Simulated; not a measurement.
# The 1T-TaS2 bilayer (AA) between two gates

How does the 1T-TaS2 bilayer (AA) take up charge from its gate?

Method: plane-wave DFT, PBEsol-D3(BJ), built-in PAW, in the first sound run; inputs show where later runs differ.

## (1) The starting structure

The cell holds 6 atoms: 4 S and 2 Ta. Its edges and angles: a = 3.340 Å, b = 3.340 Å, c = 50.976 Å, α = 90.0°, β = 90.0°, γ = 120.0°. Regions: layer 1: 1T-TaS2, 3 atoms (2 S and 1 Ta); layer 2: 1T-TaS2, 3 atoms (2 S and 1 Ta). Vacuum lies along c.

## (2) Relaxation

The starting cell is a guess, so the in-plane lattice and the atoms are relaxed first, with the slab cut off from its images along the normal.

The input, input.yaml:

```yaml
crystal:
  lattice:
    - [3.34, 0.0, 0.0]
    - [-1.67, 2.8925248486, 0.0]
    - [0.0, 0.0, 50.9759204895]
  atoms:
    - { symbol: S, position: [0.6666666667, 0.3333333333, 0.4021506586] }
    - { symbol: Ta, position: [0.0, 0.0, 0.4363625004], spin: 1.0 }
    - { symbol: S, position: [0.3333333333, 0.6666666667, 0.4705743421] }
    - { symbol: S, position: [0.6666666667, 0.3333333333, 0.5294256579] }
    - { symbol: Ta, position: [0.0, 0.0, 0.5636374996], spin: 1.0 }
    - { symbol: S, position: [0.3333333333, 0.6666666667, 0.5978493414] }
  periodic: [true, true, false]
magnetization:
  spin_polarized: true
kpoints:
  mp_grid: { grid: [12, 12, 1] }
hamiltonian:
  xc: pbesol
  dispersion: d3bj
scf:
  occupations: { method: fermi_dirac, width: 0.05 }
  convergence: { dr2_threshold: 1.0e-09 }
relax:
  f_tol: 0.004
  max_steps: 90
  cell: {}
output:
  write_potential: true
  write_density: true
  volumetric_format: npy
```

Launch:

```console
> dft run input.yaml --threads 4 --pin off --max-ram 12288MiB --backend cpu --events-out ev --progress --plain --runs-dir out
```

Numbers of over 12 decimals in the logs are rounded to 6 here.

Output:

```text
Warning: relax.cell: scf.convergence.dr2_threshold = 1e-9 eV is looser than the 1.50361845934e-10 eV advised for a relaxation that steers and ends on the stress (1e-10 eV for each atom of the cell: 6, times the square of relax.cell.stress_2d_tol = 0.05 N/m over 20.0 Å (the atoms' height at the walk's start and 5 Å past either face), 2.503e-2 GPa, over a crystal's default 0.05). What an SCF threshold leaves in a stress goes as its square root, and in the free energy as the threshold itself, and one threshold admits the most on a small cell: [figures from the program's tests cut] Set scf.convergence.dr2_threshold to 1.50361845934e-10 eV or tighter. [rest of the remark cut]
Engine: dft, aarch64-unknown-linux-gnu
Pseudopotentials: kind: paw
Pseudopotential: S, paw, valence charge 6, recommended cutoff 420 eV (normal), S.paw
Pseudopotential: Ta, paw, valence charge 13, recommended cutoff 420 eV (normal), Ta.paw
Functional definition: PBEsol
  exchange = pbesol_x
  correlation = pbesol_c
Crystal: 6 atoms, lattice volume = 492.480 Å³
Basis set: ecut = 420 eV, 9747 PW (Γ), exchange–correlation on 48×48×720 points (8 copies of the dense FFT grid, shifted against one another)
Bands: 32, of which v1, the nominal top of the filled ones, is band 25 counted from 1 (24 counted from 0)
Symmetry: 12 space group operations
Space group: P-3m1 (ITA 164), of the structure as read, at distance tolerance 7.9e-5 Å
Magnetic group: BNS 164.85 (UNI 1315), of the structure as read, at distance tolerance 7.9e-5 Å
k-points: 19 of 144
Non-local potential: S, projectors of the file, l = 0: 2, l = 1: 2, l = 2: 2
Non-local potential: Ta, projectors of the file, l = 0: 3, l = 1: 2, l = 2: 2, l = 3: 1
PAW form: soft (Blöchl's): semilocal exchange-correlation on the pseudo side does not see the compensation charge
PAW frozen core: S, regenerated for the run's functional, and the local potential with it (the file was generated under x = pbe(κ = 0.804, μ = 0.219515), c = pbe(β = 0.066725))
PAW frozen core: Ta, regenerated for the run's functional, and the local potential with it (the file was generated under x = pbe(κ = 0.804, μ = 0.219515), c = pbe(β = 0.066725))
PAW one-centre angular grid: S, 110 points (default); XC on 64 Gauss nodes
PAW one-centre angular grid: Ta, 590 points (default); XC on 64 Gauss nodes
Initial density: superposition of atomic densities (neutral atoms: chi_scale 0, normalization atom)
Starting moments: Σ|m| = 2 μB on 2 of 6 sites
Initial wavefunctions: pseudopotential atomic-orbital guess
Functional: x = pbesol(κ = 0.804, μ = 0.123457), c = pbesol(β = 0.046)
SCF iter   1: F=—  HF=-23160.262575 eV  |F-HF|=—  |Δ(HF+E_count)|=         —  Δρ=1.37e-2 (↑1.37e-2 ↓9.94e-3)  dr2=3.61e0  dr2_m=9.70e-2  M=0.846 μB ∫|m|=1.110 μB  β_m=0.30  ethr=3.10e-3  ⟨swp⟩=11.8  Hψ=8476  notcnv=0
Mixer restart at iter 1: flushing history
preconditioner: auto → LDOS  [metal: Δε(μ)=0.033 eV  Ē_g=7.992 eV  σ=0.050 eV  W_gap=0.16  n_scr=30 (ndim 8)  ℏωp=9.8 eV  f_vac=0.727  D(μ)=2.60/eV (n_scr^D=14)]
spin=Collinear: LDOS preconditioning applied to the charge; magnetization (m = ρ↑ − ρ↓) channel mixes plain (no charge-response kernel on spin).
SCF iter   2: F=—  HF=-23159.600772 eV  |F-HF|=—  |Δ(HF+E_count)|=   6.62e-1  Δρ=9.18e-3 (↑9.18e-3 ↓6.31e-3)  dr2=1.31e0  dr2_m=5.77e-2  M=0.727 μB ∫|m|=1.003 μB  β_m=0.50  ethr=3.10e-3  ⟨swp⟩=2.9  Hψ=2280  notcnv=0  defer=41
SCF iter   3: F=—  HF=-23159.414840 eV  |F-HF|=—  |Δ(HF+E_count)|=   1.86e-1  Δρ=2.75e-3 (↑2.75e-3 ↓2.34e-3)  dr2=3.49e-2  dr2_m=1.27e-2  M=0.458 μB ∫|m|=0.698 μB  β_m=0.66  ethr=2.63e-3  ⟨swp⟩=4.3  Hψ=3017  notcnv=0  defer=41
SCF iter   4: F=—  HF=-23159.490417 eV  |F-HF|=—  |Δ(HF+E_count)|=         —  Δρ=1.95e-3 (↑1.95e-3 ↓1.49e-3)  dr2=4.08e-3  dr2_m=1.31e-2  M=0.132 μB ∫|m|=0.267 μB  β_m=0.66  ethr=6.98e-5  ⟨swp⟩=3.2  Hψ=2946  notcnv=0  defer=41
SCF iter   5: F=—  HF=-23159.492659 eV  |F-HF|=—  |Δ(HF+E_count)|=   2.24e-3  Δρ=8.56e-4 (↑7.62e-4 ↓8.56e-4)  dr2=2.33e-4  dr2_m=2.90e-3  M=0.069 μB ∫|m|=0.151 μB  β_m=0.83  ethr=8.15e-6  ⟨swp⟩=3.1  Hψ=2654  notcnv=0  defer=41
SCF iter   6: F=—  HF=-23159.494303 eV  |F-HF|=—  |Δ(HF+E_count)|=   1.64e-3  Δρ=2.12e-4 (↑2.12e-4 ↓1.79e-4)  dr2=9.35e-5  dr2_m=1.61e-4  M=0.017 μB ∫|m|=0.039 μB  β_m=0.82  ethr=4.66e-7  ⟨swp⟩=4.6  Hψ=3495  notcnv=0  defer=41
SCF iter   7: F=—  HF=-23159.494422 eV  |F-HF|=—  |Δ(HF+E_count)|=   1.20e-4  Δρ=4.80e-5 (↑4.80e-5 ↓4.02e-5)  dr2=2.40e-6  dr2_m=8.32e-6  M=0.003 μB ∫|m|=0.010 μB  β_m=0.91  ethr=1.87e-7  ⟨swp⟩=3.3  Hψ=2791  notcnv=0  defer=40
SCF iter   8: F=—  HF=-23159.494436 eV  |F-HF|=—  |Δ(HF+E_count)|=   1.35e-5  Δρ=8.30e-6 (↑7.97e-6 ↓8.30e-6)  dr2=1.30e-6  dr2_m=1.30e-7  M=-0.000 μB ∫|m|=0.000 μB  β_m=0.78  ethr=4.80e-9  ⟨swp⟩=4.4  Hψ=3580  notcnv=0  defer=40
SCF iter   9: F=—  HF=-23159.494436 eV  |F-HF|=—  |Δ(HF+E_count)|=   3.84e-8  Δρ=3.49e-6 (↑3.17e-6 ↓3.49e-6)  dr2=2.36e-8  dr2_m=4.39e-8  M=-0.000 μB ∫|m|=0.000 μB  β_m=0.84  ethr=2.61e-9  ⟨swp⟩=3.3  Hψ=2587  notcnv=0  defer=40
SCF iter  10: F=—  HF=-23159.494436 eV  |F-HF|=—  |Δ(HF+E_count)|=   1.10e-7  Δρ=6.83e-7 (↑6.83e-7 ↓4.95e-7)  dr2=3.79e-9  dr2_m=8.99e-10  M=-0.000 μB ∫|m|=0.000 μB  β_m=0.86  ethr=4.72e-11  ⟨swp⟩=3.4  Hψ=2987  notcnv=0  defer=40
SCF iter  11: F=—  HF=-23159.494436 eV  |F-HF|=—  |Δ(HF+E_count)|=   4.78e-9  Δρ=1.64e-7 (↑1.46e-7 ↓1.64e-7)  dr2=1.78e-10  dr2_m=7.54e-11  M=-0.000 μB ∫|m|=0.000 μB  β_m=0.85  ethr=7.59e-12  ⟨swp⟩=3.1  Hψ=2610  notcnv=0  defer=40
SCF iter  12: F=-23159.494436 eV  HF=-23159.494436 eV  |F-HF|=4.87e-10  |Δ(HF+E_count)|=   1.70e-9  Δρ=4.33e-8 (↑3.86e-8 ↓4.33e-8)  dr2=2.47e-11  dr2_m=4.67e-12  M=-0.000 μB ∫|m|=0.000 μB  ethr=1.00e-12  ⟨swp⟩=8.2  Hψ=9305  notcnv=0
WARN: the starting moments were not kept: the SCF closed with an absolute magnetisation of 5.0e-6 μB, where they sum to 2 μB in size (2 sites). That is at most 0.1 of that sum. Measured as dr2_m measures the in/out step, that magnetisation stands 1.3e-12 eV from none, at or under the dr2_threshold of 1.0e-9 eV: it is no larger than a step whose dr2_m would equal this threshold. The system may hold no moment; this SCF [...]
SCF 1 converged in 12 iterations: F = -23159.494436 eV  dr2 = 2.47e-11
  greatest PAW one-centre occupation: 1.000 electrons in one spin orbital (limit 2), on the Ta atom at site 4 (counted from 0), in its partial waves of l = 0
[...]
relax step   5: F+E_penalty+E_count = -23160.95654920 eV  Δ(F+E_penalty+E_count) = +1.102e-2 eV  max|allowed force component| = 1.309e-1 eV/Å  Δτ_max = 0.1625 Å  P = +0.897 N/m  Ω = 476.239 Å³  energy of the carried Pulay correction = +4.940e-4 eV  fix = [c, alpha, beta]  (11 SCF iters, rejected (line search))
[...]
relax step   6: F+E_penalty+E_count = -23160.97459141 eV  Δ(F+E_penalty+E_count) = -7.020e-3 eV  max|allowed force component| = 1.882e-2 eV/Å  Δτ_max = 0.0618 Å  P = -0.201 N/m  Ω = 477.928 Å³  energy of the carried Pulay correction = +4.419e-4 eV  fix = [c, alpha, beta]  reactions: c -0.000 N/m  (10 SCF iters, accepted)
[...]
relax step   7: F+E_penalty+E_count = -23160.97481752 eV  Δ(F+E_penalty+E_count) = -2.261e-4 eV  max|allowed force component| = 1.671e-2 eV/Å  Δτ_max = 0.0124 Å  P = -0.016 N/m  Ω = 477.142 Å³  energy of the carried Pulay correction = +4.661e-4 eV  fix = [c, alpha, beta]  reactions: c -0.000 N/m  (7 SCF iters, accepted)
[...]
relax step   8: F+E_penalty+E_count = -23160.97484661 eV  Δ(F+E_penalty+E_count) = -2.908e-5 eV  max|allowed force component| = 7.229e-4 eV/Å  Δτ_max = 0.0031 Å  P = -0.000 N/m  Ω = 477.230 Å³  energy of the carried Pulay correction = +4.634e-4 eV  fix = [c, alpha, beta]  reactions: c -0.000 N/m  (6 SCF iters, accepted)
Initial wavefunctions: pseudopotential atomic-orbital guess (no wavefunctions were taken with the density)
iter 1 solved again at ethr=8.75e-8 eV; its pass at ethr=3.10e-3 eV (dr2=4.38e-5 eV) is discarded
SCF iter   1: F=—  HF=-23160.974486 eV  |F-HF|=—  |Δ(HF+E_count)|=         —  Δρ=7.52e-6 (↑7.52e-6 ↓7.52e-6)  dr2=1.16e-7  dr2_m=6.08e-12  M=-0.000 μB ∫|m|=0.000 μB  β_m=0.65  ethr=8.75e-8  ⟨swp⟩=6.5  Hψ=16254  notcnv=0
preconditioner: auto → LDOS  [metal: Δε(μ)=0.057 eV  Ē_g=8.391 eV  σ=0.050 eV  W_gap=0.27  n_scr=26 (ndim 8)  ℏωp=9.9 eV  f_vac=0.756  D(μ)=2.83/eV (n_scr^D=16)]
spin=Collinear: LDOS preconditioning applied to the charge; magnetization (m = ρ↑ − ρ↓) channel mixes plain (no charge-response kernel on spin).
SCF iter   2: F=—  HF=-23160.974370 eV  |F-HF|=—  |Δ(HF+E_count)|=   1.16e-4  Δρ=2.61e-6 (↑2.61e-6 ↓2.61e-6)  dr2=1.61e-8  dr2_m=1.67e-12  M=-0.000 μB ∫|m|=0.000 μB  β_m=0.62  ethr=2.32e-10  ⟨swp⟩=4.2  Hψ=3659  notcnv=0
SCF iter   3: F=—  HF=-23160.974370 eV  |F-HF|=—  |Δ(HF+E_count)|=   2.03e-8  Δρ=3.49e-7 (↑3.49e-7 ↓3.49e-7)  dr2=1.48e-9  dr2_m=2.53e-13  M=-0.000 μB ∫|m|=0.000 μB  β_m=0.57  ethr=3.23e-11  ⟨swp⟩=3.6  Hψ=2812  notcnv=0
SCF iter   4: F=-23160.974370 eV  HF=-23160.974370 eV  |F-HF|=1.51e-9  |Δ(HF+E_count)|=   3.91e-9  Δρ=1.02e-7 (↑1.01e-7 ↓1.02e-7)  dr2=1.05e-10  dr2_m=8.25e-14  M=-0.000 μB ∫|m|=0.000 μB  ethr=2.00e-12  ⟨swp⟩=13.8  Hψ=10914  notcnv=0
the starting moments were not kept: the SCF closed with an absolute magnetisation of 7.5e-7 μB, where they sum to 2 μB in size (2 sites). That is at most 0.1 of that sum. Measured as dr2_m measures the in/out step, that magnetisation stands 3.3e-14 eV from none, at or under the dr2_threshold of 1.0e-9 eV: it is no larger than a step whose dr2_m would equal this threshold.
SCF 9 converged in 4 iterations: F = -23160.974370 eV  dr2 = 1.05e-10
relax step   9: F+E_penalty+E_count = -23160.97436973 eV  Δ(F+E_penalty+E_count) = +4.769e-4 eV  max|allowed force component| = 6.980e-4 eV/Å  Δτ_max = 0.0000 Å  P = -0.002 N/m  Ω = 477.230 Å³  fix = [c, alpha, beta]  reactions: c -0.000 N/m  stress off target by 2.27e-3 N/m on what of the cell is left free  SCF on the basis re-selected at this cell (its energy is not comparable with the rows above)  (4 SCF iters)
basis re-selected at this cell: Δ(F+E_penalty+E_count) = +4.769e-4 eV, ΔP = -0.002 N/m vs the last step (what re-selecting the basis moved, of the pressure what is left beyond the Pulay correction that the steps carried, after the strain that the cell walked since its last selection, with what the two solves' SCF thresholds leave and, on support functions, any second-order correction that the steps lacked; it is no m [...]
WARN: The output density's exchange-correlation potential varies sharply where the density is thin. Do not read a vacuum level from v_tot or v_xc, or from such a field of the output density. On a cell that repeats whose density bears no net charge and no dipole along the vacuum's axis use v_es (v_loc + v_h of the components); under efield.dipole_correction with no amplitude use v_es + v_field, which holds any externa [...]
SCF converged after 4 iterations
Magnetization: -0.0000 μB (25.0000 up, 25.0000 down)
Absolute magnetization: 0.0000 μB (∫|ρ↑−ρ↓|, with the PAW one-centre terms)
Spin contamination: 0.0000 ħ² per cell (⟨S²⟩ above its minimum at these occupations)
Per-site moments (μB) at R_I (Å): [(-8.918849078097384e-9, 1.011352), (-1.40749225707271e-7, 1.008561), (6.50294994827071e-8, 1.008561), (6.502949948327796e-8, 1.008561), (-1.4074922569700942e-7, 1.008561), (-8.918849067607126e-9, 1.011352)]
Free energy (F): -23160.974370 eV
Harris-Foulkes:  -23160.974370 eV  (|F-HF|=1.51e-9)
Internal energy: -23160.950948 eV  (E = F + TS)
E sigma→0 (E₀):  -23160.962659 eV
Entropy (-TS):   -0.023422 eV (-3.904 meV/atom)
Fermi energy:    -5.179133 eV
--- Per-component energies (eV) ---
  E_band       = -1157.681836
  E_kinetic    = 1163.983713
  E_local      = -225554.657195  (includes V_loc(G=0)·N_el)
  E_nonlocal   = 149.124093
  E_hartree    = 112047.632942
  E_xc         = -820.980737
  E_vxc        = -760.333712  (∫ρ·V_xc dr)
  E_paw        = -18882.197673  (= ΣΔE_a)
  E_vpaw       = -251.065925  (= ΣTr[D̂ρ^β])
  E_aug_tail   = 0.000296  (compensation charges beyond the density's cutoff)
  E_ewald      = 108737.389669
  E_disp       = -1.921146  (pairwise vdW)
  E_core_change = 0.675090  (= ΣΔE_core)
  E_smearing   = -0.023422  (= −TS)
  E_closure    = -0.000000  (closes the sum)
  Σ components = -23160.974370   (vs F -23160.974370, Δ=0.00e0)
--- Forces (eV/Å), atoms counted from 1 ---
  atom   1  S     -0.00000000    -0.00000000    -0.00069799
  atom   2  Ta    -0.00000000    -0.00000000     0.00045898
  atom   3  S      0.00000000     0.00000000    -0.00062643
  atom   4  S     -0.00000000     0.00000000     0.00062643
  atom   5  Ta     0.00000000     0.00000000    -0.00045898
  atom   6  S      0.00000000     0.00000000     0.00069799
  max |Σ_I F_I| component: 1.08e-19 eV/Å
--- 2D stress c σ (N/m, compression-positive) ---
       -0.002272      -0.000000       0.000000
        0.000000      -0.002272       0.000000
        0.000000       0.000000      -0.000000
  P = ½ c Tr σ = -0.0023 N/m
--- Band table (eV; the first three rows and the last of 38) ---
  k-point 0 ↑: bands = [... 21 lower, -5.7769, -5.6051, -5.6051, -5.0609, -4.9485, -4.9485, -4.9168, -4.9168, ... 3 higher]
  k-point 1 ↑: bands = [... 21 lower, -6.4831, -6.2397, -6.0670, -5.0880, -4.8560, -4.5197, -4.4658, -4.4301, ... 3 higher]
  k-point 2 ↑: bands = [... 21 lower, -6.8042, -6.7391, -6.6193, -5.3569, -5.1306, -4.1163, -3.8544, -3.7895, ... 3 higher]
  k-point 18 ↓: bands = [... 21 lower, -8.6991, -8.6991, -8.4114, -3.7470, -3.7470, -3.4848, -3.4431, -3.1849, ... 3 higher]
  the weakly bound empty levels are not read free of the cell's end (no_gap_told)
--- Relaxed structure (8 steps of the walk, 7 accepted, 1 SCFs on fresh bases) ---
  F+E_penalty+E_count = -23160.97436973 eV   max|allowed force component| = 6.980e-4 eV/Å   (the final SCF, on the basis selected at the relaxed cell)
  cell:  # Å, volume = 477.2302 Å³
    - [3.287881, 0.0, 0]
    - [-1.643941, 2.847389, 0]
    - [0, 0, 50.9759204895]
  atoms:
    - { symbol: S, position: [0.666667, 0.333333, 0.414684] }
    - { symbol: Ta, position: [0, 0, 0.445123] }
    - { symbol: S, position: [0.333333, 0.666667, 0.475353] }
    - { symbol: S, position: [0.666667, 0.333333, 0.524647] }
    - { symbol: Ta, position: [0, 0, 0.554877] }
    - { symbol: S, position: [0.333333, 0.666667, 0.585316] }
```

Run time: 1.9 min. Hardware: 4 threads of Arm Neoverse V1, shared host; peak memory 1.2 GiB.

The steps of the relaxation:

| step | energy less that of the first step (eV) | largest force component (eV/Å) | volume (Å³) |
| --- | --- | --- | --- |
| 1 | 0.0000 | 2.7613 | 492.48 |
| 2 | -1.3072 | 0.3433 | 483.01 |
| 3 | -1.4055 | 0.1285 | 475.95 |
| 4 | -1.4731 | 0.1102 | 476.32 |
| 5 | -1.4621 | 0.1309 | 476.24 |
| 6 | -1.4802 | 0.0188 | 477.93 |
| 7 | -1.4804 | 0.0167 | 477.14 |
| 8 | -1.4804 | 0.0007 | 477.23 |
| 9* | -1.4799 | 0.0007 | 477.23 |

Relaxation steps marked * repeat the geometry before them on a plane-wave basis chosen anew for their cell, so energy and pressure can jump there. Relaxation step 5 was tried and not accepted.

Forces are held to the 12 operations that the run works with; a distortion that breaks them can't arise in this run.

| cell as run | before | after | change |
| --- | --- | --- | --- |
| a (Å) | 3.340 | 3.288 | -1.6 % |
| b (Å) | 3.340 | 3.288 | -1.6 % |

The atoms that moved most (Å, along periodic axes as changes of fractional coordinates times the final cell, across vacuum about the mean position):

| atom | dx | dy | dz | length |
| --- | --- | --- | --- | --- |
| S6 | 0.000 | 0.000 | -0.639 | 0.639 |
| S1 | 0.000 | 0.000 | 0.639 | 0.639 |
| Ta2 | 0.000 | 0.000 | 0.447 | 0.447 |
| Ta5 | 0.000 | 0.000 | -0.447 | 0.447 |
| S4 | 0.000 | 0.000 | -0.244 | 0.244 |
| S3 | 0.000 | 0.000 | 0.244 | 0.244 |

The relaxed structure:

```xyz
6
Lattice="3.2879 0.0000 0.0000 -1.6439 2.8474 0.0000 0.0000 0.0000 50.9759" Properties=species:S:1:pos:R:3
S     1.6439    0.9491   21.1389
Ta    0.0000    0.0000   22.6906
S     0.0000    1.8983   24.2316
S     1.6439    0.9491   26.7444
Ta    0.0000    0.0000   28.2853
S     0.0000    1.8983   29.8370
```

Numbers from this step:

| Item | Value |
| --- | --- |
| energy at zero smearing | -23160.9627 eV |

The lattice constant a goes from 3.340 to 3.288 Å.

(Part 1 of 3 ends here.)

[Logs are printed without paths, hosts, clocks, repeated set-up lines and the standing remarks that a program may print on its own settings, such as how far it seeks lower states.]

[Hosts, paths, dates, database ids (printed as entryN), source tags and the programs' standing remarks are cut or masked in the printed files.]

[Maps of the electrostatic potential energy from the program leave out the sawtooth potential of an applied field or a dipole correction, so their vacuum need not be flat; planar profiles and work functions include it.]
